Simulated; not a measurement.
## Structural relaxation of random alloy of the polar orthorhombic (Pca2_1) HfO2 with Si on Hf sites line, x = 0.125 (96 atoms)

Wanted: the relaxed structure of random alloy of the polar orthorhombic (Pca2_1) HfO2 with Si on Hf sites line, x = 0.125 (96 atoms) and its electronic structure.

Calculated with an electronic-structure code; Kohn-Sham DFT, PBE, PAW (set soft_2), plane waves.

## 1. The starting structure

The cell holds 96 atoms: 28 Hf, 64 O and 4 Si. Cell: a = 10.448 Å, b = 10.012 Å, c = 10.071 Å, α = 90.0°, β = 90.0°, γ = 90.0°. It derives from HfO2 (polar orthorhombic (Pca2_1) HfO2 with Si on Hf sites) and SiO2, repeated 2×2×2. Polar orthorhombic (Pca2_1) HfO2 with Si on Hf sites: 96 atoms, 4 of 32 Hf sites given to Si at random, cell and internal coordinates interpolated linearly between the end members (Vegard's rule); not relaxed, displaced by a Gaussian of 0.02 Å. Lattice constants are starting values near those of PBE.

Limits known from the start: The host structure and its lattice constant were typed by rule, without a check against the phase diagram. Spin–orbit coupling is left out, which matters for the levels of the heavy elements.

## 2. Single point at the start

A single point comes first, to see the forces before anything moves.

Input file input.yaml:

```yaml
crystal:
  lattice:
    - [10.44778, 0.0, 0.0]
    - [0.0, 10.01162, 0.0]
    - [0.0, 0.0, 10.0711]
  atoms:
    - { symbol: Hf, position: [0.01861, 0.13128, 0.12895] }
    - { symbol: Hf, position: [0.48245, 0.36923, 0.37543] }
    - { symbol: Hf, position: [0.26884, 0.36598, 0.13063] }
    - { symbol: Hf, position: [0.23402, 0.13542, 0.37591] }
    - { symbol: O, position: [0.17938, 0.03023, 0.05525] }
    - { symbol: O, position: [0.31789, 0.46866, 0.30126] }
    - { symbol: O, position: [0.43008, 0.47016, 0.05081] }
    - { symbol: O, position: [0.07219, 0.0328, 0.304] }
    - { symbol: O, position: [0.36522, 0.23063, 0.00426] }
    - { symbol: O, position: [0.13471, 0.26746, 0.25555] }
    - { symbol: O, position: [0.11218, 0.26721, 0.00314] }
    - { symbol: O, position: [0.38488, 0.23066, 0.25447] }
    - { symbol: Hf, position: [0.01336, 0.13297, 0.6333] }
    - { symbol: Hf, position: [0.48592, 0.36712, 0.87824] }
    - { symbol: Hf, position: [0.26407, 0.37088, 0.6301] }
    - { symbol: Hf, position: [0.23328, 0.13288, 0.88417] }
    - { symbol: O, position: [0.18023, 0.03223, 0.5536] }
    - { symbol: O, position: [0.31933, 0.46672, 0.80231] }
    - { symbol: O, position: [0.4296, 0.47017, 0.55467] }
    - { symbol: O, position: [0.07178, 0.03157, 0.80476] }
    - { symbol: O, position: [0.36206, 0.2345, 0.50552] }
    - { symbol: O, position: [0.13593, 0.26898, 0.75435] }
    - { symbol: O, position: [0.11567, 0.27104, 0.50884] }
    - { symbol: O, position: [0.38383, 0.22912, 0.7535] }
    - { symbol: Hf, position: [0.01581, 0.63425, 0.13063] }
    - { symbol: Hf, position: [0.48063, 0.86689, 0.38164] }
    - { symbol: Si, position: [0.26594, 0.86902, 0.12956] }
    - { symbol: Hf, position: [0.23412, 0.63287, 0.38081] }
    - { symbol: O, position: [0.18038, 0.53124, 0.05167] }
    - { symbol: O, position: [0.32072, 0.96924, 0.30524] }
    - { symbol: O, position: [0.4323, 0.96937, 0.05225] }
    - { symbol: O, position: [0.06878, 0.53185, 0.30315] }
    - { symbol: O, position: [0.36284, 0.73209, 0.00327] }
    - { symbol: O, position: [0.13784, 0.76711, 0.25693] }
    - { symbol: O, position: [0.11427, 0.76919, 0.00233] }
    - { symbol: O, position: [0.38682, 0.73348, 0.25261] }
    - { symbol: Hf, position: [0.01499, 0.63257, 0.62727] }
    - { symbol: Hf, position: [0.4851, 0.86919, 0.87829] }
    - { symbol: Si, position: [0.26617, 0.86488, 0.62992] }
    - { symbol: Hf, position: [0.23141, 0.63474, 0.88081] }
    - { symbol: O, position: [0.17995, 0.52945, 0.55553] }
    - { symbol: O, position: [0.32377, 0.96529, 0.80545] }
    - { symbol: O, position: [0.43312, 0.96968, 0.55062] }
    - { symbol: O, position: [0.07165, 0.53064, 0.8018] }
    - { symbol: O, position: [0.36115, 0.7331, 0.50607] }
    - { symbol: O, position: [0.13531, 0.76904, 0.75223] }
    - { symbol: O, position: [0.11503, 0.76809, 0.50413] }
    - { symbol: O, position: [0.38631, 0.73374, 0.75599] }
    - { symbol: Hf, position: [0.51651, 0.13278, 0.13015] }
    - { symbol: Hf, position: [0.98568, 0.36796, 0.38136] }
    - { symbol: Hf, position: [0.76491, 0.36264, 0.13206] }
    - { symbol: Hf, position: [0.73869, 0.13338, 0.3798] }
    - { symbol: O, position: [0.67974, 0.03076, 0.05303] }
    - { symbol: O, position: [0.81785, 0.46797, 0.30102] }
    - { symbol: O, position: [0.93048, 0.46841, 0.05398] }
    - { symbol: O, position: [0.56967, 0.03297, 0.30342] }
    - { symbol: O, position: [0.86769, 0.22821, 0.00322] }
    - { symbol: O, position: [0.63823, 0.27305, 0.25401] }
    - { symbol: O, position: [0.61358, 0.26755, 0.00714] }
    - { symbol: O, position: [0.88595, 0.23336, 0.25386] }
    - { symbol: Hf, position: [0.51306, 0.13313, 0.631] }
    - { symbol: Si, position: [0.98698, 0.36728, 0.87877] }
    - { symbol: Hf, position: [0.76658, 0.36798, 0.63056] }
    - { symbol: Si, position: [0.73436, 0.13482, 0.88073] }
    - { symbol: O, position: [0.68365, 0.03322, 0.55431] }
    - { symbol: O, position: [0.81688, 0.4702, 0.80383] }
    - { symbol: O, position: [0.93155, 0.47109, 0.5522] }
    - { symbol: O, position: [0.57158, 0.02988, 0.80688] }
    - { symbol: O, position: [0.86095, 0.22848, 0.50122] }
    - { symbol: O, position: [0.6348, 0.26576, 0.75838] }
    - { symbol: O, position: [0.61287, 0.26532, 0.50671] }
    - { symbol: O, position: [0.88538, 0.22953, 0.75624] }
    - { symbol: Hf, position: [0.51669, 0.63163, 0.1328] }
    - { symbol: Hf, position: [0.98475, 0.87073, 0.381] }
    - { symbol: Hf, position: [0.76848, 0.86772, 0.12758] }
    - { symbol: Hf, position: [0.73919, 0.63141, 0.37961] }
    - { symbol: O, position: [0.67866, 0.53059, 0.05348] }
    - { symbol: O, position: [0.82039, 0.97032, 0.30656] }
    [... 12 atom lines left out ...]
    - { symbol: O, position: [0.9316, 0.97208, 0.55451] }
    - { symbol: O, position: [0.57169, 0.52925, 0.80128] }
    - { symbol: O, position: [0.86074, 0.73446, 0.504] }
    - { symbol: O, position: [0.63918, 0.76644, 0.75363] }
    - { symbol: O, position: [0.61368, 0.76984, 0.50462] }
    - { symbol: O, position: [0.8869, 0.73203, 0.75485] }
kpoints:
  mp_grid: { grid: [2, 2, 2] }
hamiltonian:
  xc: pbe
scf:
  occupations: { method: fermi_dirac, width: 0.025 }
output:
  forces: true
```

Run with:

```bash
dft run input.yaml --threads 5 --pin off --max-ram 76800MiB --backend cuda --events-out ev --progress --plain --runs-dir out
```

Numbers of over 12 decimals in the logs are rounded to 6 here.

Log:

```text
Engine: dft, x86_64-unknown-linux-gnu
Pseudopotentials: kind: paw
Pseudopotential: Hf, paw, valence charge 26, recommended cutoff 420 eV (normal), Hf.paw
Pseudopotential: O, paw, valence charge 6, recommended cutoff 420 eV (normal), O.paw
Pseudopotential: Si, paw, valence charge 4, recommended cutoff 420 eV (normal), Si.paw
[... 5 lines on functional and potentials left out ...]
concurrent solve slots: 4 of 5 are kept, ahead of what memory takes: no pass of the eigensolver takes more rounds on 4
device memory: the entry about to start is reckoned to put 17.6 GiB on a device that reports 56.4 GiB free
GPU FFT provider: cuFFT
GPU libraries: cuBLAS 13.8.2, cuFFT 12.4.0, cuSOLVER 12.3.4
Crystal: 96 atoms, lattice volume = 1053.429 Å³
Basis set: ecut = 420 eV, 20627 PW (Γ), exchange–correlation on 144×144×144 points (8 copies of the dense FFT grid, shifted against one another)
Bands: 660, of which v1, the nominal top of the filled ones, is band 564 counted from 1 (563 counted from 0)
Symmetry: 1 space group operations
Space group: P1 (ITA 1), of the structure as read, at distance tolerance 1.0e-4 Å
k-points: 8
[... 7 lines on functional and potentials left out ...]
Initial density: superposition of atomic densities (neutral atoms: chi_scale 0, normalization atom), corrected by the library's trained network
Initial wavefunctions: pseudopotential atomic-orbital guess
GPU buffer pool allocated for 373248 grid points (all kernels)
GPU transforms: local potential and band sums: pruned to the plane-wave sphere, on 72×72×72
Functional: x = pbe(κ = 0.804, μ = 0.219515), c = pbe(β = 0.066725)
SCF iter   1: F=—  HF=-479201.097611 eV  |F-HF|=—  |Δ(HF+E_count)|=         —  Δρ=5.27e-3  dr2=5.35e-1  ethr=1.77e-3  ⟨swp⟩=5.5  Hψ=15987  notcnv=0  defer=671
preconditioner: auto → Resta (q_TF=auto, 2.760 Å⁻¹)  ε∞=5.7  [insulator: Δε(μ)=2.331 eV  Ē_g=17.330 eV  σ=0.025 eV  W_gap=1.00  n_scr=372 (ndim 8)  ℏωp=37.5 eV  f_vac=0.038  D(μ)=0.00/eV (n_scr^D=0)  ε∞_Penn≈5.7]
SCF iter   2: F=—  HF=-479201.009882 eV  |F-HF|=—  |Δ(HF+E_count)|=   8.77e-2  Δρ=2.72e-3  dr2=1.20e-1  ethr=4.74e-5  ⟨swp⟩=2.0  Hψ=7640  notcnv=0  defer=736
SCF iter   3: F=—  HF=-479200.993697 eV  |F-HF|=—  |Δ(HF+E_count)|=   1.62e-2  Δρ=1.20e-3  dr2=2.65e-2  ethr=1.07e-5  ⟨swp⟩=2.0  Hψ=6112  notcnv=0  defer=680
automatic band count: iteration 3 solves 653 bands in place of 660: the levels show a gap, and the empty bands left out lie too high to hold charge; the band table lists the bands solved (type scf.n_extra_bands for more)
SCF iter   4: F=—  HF=-479200.993040 eV  |F-HF|=—  |Δ(HF+E_count)|=   6.56e-4  Δρ=3.98e-4  dr2=1.96e-3  ethr=2.35e-6  ⟨swp⟩=2.0  Hψ=8160  notcnv=0  defer=680
SCF iter   5: F=—  HF=-479200.982111 eV  |F-HF|=—  |Δ(HF+E_count)|=   1.09e-2  Δρ=3.05e-4  dr2=8.34e-4  ethr=1.74e-7  ⟨swp⟩=2.0  Hψ=8160  notcnv=0  defer=680
SCF iter   6: F=—  HF=-479200.981944 eV  |F-HF|=—  |Δ(HF+E_count)|=   1.67e-4  Δρ=6.29e-5  dr2=3.51e-5  ethr=7.39e-8  ⟨swp⟩=2.0  Hψ=8160  notcnv=0  defer=680
SCF iter   7: F=—  HF=-479200.990035 eV  |F-HF|=—  |Δ(HF+E_count)|=   8.09e-3  Δρ=3.15e-5  dr2=8.92e-6  ethr=3.11e-9  ⟨swp⟩=2.1  Hψ=9057  notcnv=0  defer=680
SCF iter   8: F=—  HF=-479200.990035 eV  |F-HF|=—  |Δ(HF+E_count)|=   4.49e-7  Δρ=1.29e-5  dr2=1.70e-6  ethr=7.91e-10  ⟨swp⟩=2.0  Hψ=9056  notcnv=0  defer=680
SCF iter   9: F=—  HF=-479200.990035 eV  |F-HF|=—  |Δ(HF+E_count)|=   3.44e-7  Δρ=5.03e-6  dr2=2.80e-7  ethr=1.51e-10  ⟨swp⟩=2.0  Hψ=8941  notcnv=0  defer=680
SCF iter  10: F=—  HF=-479200.990036 eV  |F-HF|=—  |Δ(HF+E_count)|=   7.08e-8  Δρ=3.34e-6  dr2=1.02e-7  ethr=8.87e-12  ⟨swp⟩=4.1  Hψ=17541  notcnv=0
SCF iter  11: F=-479200.990036 eV  HF=-479200.990036 eV  |F-HF|=3.67e-9  |Δ(HF+E_count)|=  2.33e-10  Δρ=9.17e-7  dr2=1.06e-8  ethr=8.87e-12  ⟨swp⟩=4.0  Hψ=14889  notcnv=0
SCF 1 converged in 11 iterations: F = -479200.990036 eV  dr2 = 1.06e-8
  greatest PAW one-centre occupation: 0.999 electrons in one spin orbital (limit 2), on the Hf atom at site 50 (counted from 0), in its partial waves of l = 0
SCF converged after 11 iterations
Free energy (F): -479200.990036 eV
Harris-Foulkes:  -479200.990036 eV  (|F-HF|=3.67e-9)
Internal energy: -479200.990036 eV  (E = F + TS)
E sigma→0 (E₀):  -479200.990036 eV
Fermi energy:    15.197504 eV
--- Per-component energies (eV) ---
  E_band       = 452.712787
  E_kinetic    = 23220.604540
  E_local      = -180179.355640  (includes V_loc(G=0)·N_el)
  E_nonlocal   = -31641.212897
  E_hartree    = 82579.175897
  E_xc         = -13356.152701
  E_vxc        = -13685.914646  (∫ρ·V_xc dr)
  E_paw        = -206140.430606  (= ΣΔE_a)
  E_vpaw       = 37580.076630  (= ΣTr[D̂ρ^β])
  E_aug_tail   = 0.158220  (compensation charges beyond the density's cutoff)
  E_ewald      = -153683.776849
  E_smearing   = -0.000000  (= −TS)
  E_closure    = 0.000000  (closes the sum)
  Σ components = -479200.990036   (vs F -479200.990036, Δ=0.00e0)
--- Forces (eV/Å), atoms counted from 1 ---
  atom   1  Hf    -1.22711331     0.03433114     0.16363468
  atom   2  Hf     0.42422134    -1.02959746     1.48886401
  atom   3  Hf    -0.56976397     0.75604617    -1.03228540
  atom   4  Hf     0.56559992    -0.38595990     1.14865034
  atom   5  O      1.51717636    -2.54561461     1.52426784
  atom   6  O      0.10276274    -0.04278023     0.26126632
  atom   7  O     -0.12607612    -0.45181704     0.26744944
  atom   8  O     -0.45966278    -0.06220271    -0.06014292
  atom   9  O     -0.10367480     0.16879324     0.35775788
  atom  10  O      0.02470032     0.44485761    -0.41130010
  atom  11  O     -1.00302607     1.20392904    -1.26248375
  atom  12  O     -0.08028419     0.14749914    -0.10286137
  atom  13  Hf     0.86350704     0.03887929    -0.26345346
  atom  14  Hf    -0.41125611    -0.21586549    -0.13315939
[...]
atom  95  O     -0.21817611    -0.23948076     0.24253438
  atom  96  O      0.06244121     0.21380665     0.02996682
  max |Σ_I F_I| component: 7.54e-5 eV/Å
```

Elapsed: 4.7 s, on 1 × NVIDIA H100 80GB HBM3 with 5 threads of AMD EPYC 7R13 (Zen 3), shared host; peak memory 1.4 GiB; 11 s of CPU time.

That memory is the host's; the program planned up to 17.6 GiB on the GPU.

Read from the output:

```yaml
free_energy: -479200.9900 eV
free_energy_per_atom: -4991.6770 eV/atom
scf_cycles: 11
r_m_s_force_component: 0.8407 eV/Å
longest_force: 3.375 eV/Å
fermi_energy: 15.2 eV
```

The r.m.s. force component of 0.84 eV/Å sets the starting point.

Length of the force by element:

```
element  coordination  atoms  mean length of the force (eV/Å)  spread  least  most
     Hf           all     28                             1.07   0.487  0.140  2.08
      O           all     64                             1.27   0.921  0.122  3.38
     Si           all      4                             1.33  0.0783   1.23  1.45
```

(Part 1 of 4 ends here.)

[Logs are printed without paths, hosts, clocks, repeated set-up lines and the standing remarks that a program may print on its own settings, such as how far it seeks lower states.]

[Hosts, paths, dates, database ids (printed as entryN), source tags and the programs' standing remarks are cut or masked in the printed files.]
